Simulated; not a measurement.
Records of electronic-structure calculations.

```xyz
5
Lattice="4.310 0.000 0.000 0.000 4.310 0.000 0.000 0.000 4.316" Properties=species:S:1:pos:R:3 pbc="T T T" subject="KScF3: relaxing a made-up structure" method="DFT, PBE, plane-wave PAW, files of the set soft_1, scalar-relativistic, no spin, cell and ions relaxed at zero pressure; PAW set soft_1 (and 1 further level or step)" program="unnamed code" settings_of_one_run="cutoff 420 eV, 7×7×6 k-mesh, Fermi-Dirac occupations, smearing width 0.05 eV, PAW set soft 1" cost="2 runs, 16 s in all on 4 threads of Arm Neoverse V1, shared host (the runs of this entry)" notes="This run has no spin polarisation although its electron count is odd. Bands cross the Fermi level, so it is a metal or semimetal at this level. The electron count is odd, which forces that without spin polarisation or a larger cell." space_group_relaxed="Pm-3m" conventional_cell="a = 4.312, b = 4.312, c = 4.312 Å; α = 90.0°, β = 90.0°, γ = 90.0°" volume_per_atom="16.04 Å³ (guess 16.36)"
Sc    0.000    0.000    0.000
K     2.155    2.155    2.158
F     2.155    0.000    0.000
F     0.000    2.155    0.000
F     0.000    0.000    2.158
```

[Logs are printed without paths, hosts, clocks, repeated set-up lines and the standing remarks that a program may print on its own settings, such as how far it seeks lower states.]

[Hosts, paths, dates, database ids (printed as entryN), source tags and the programs' standing remarks are cut or masked in the printed files.]
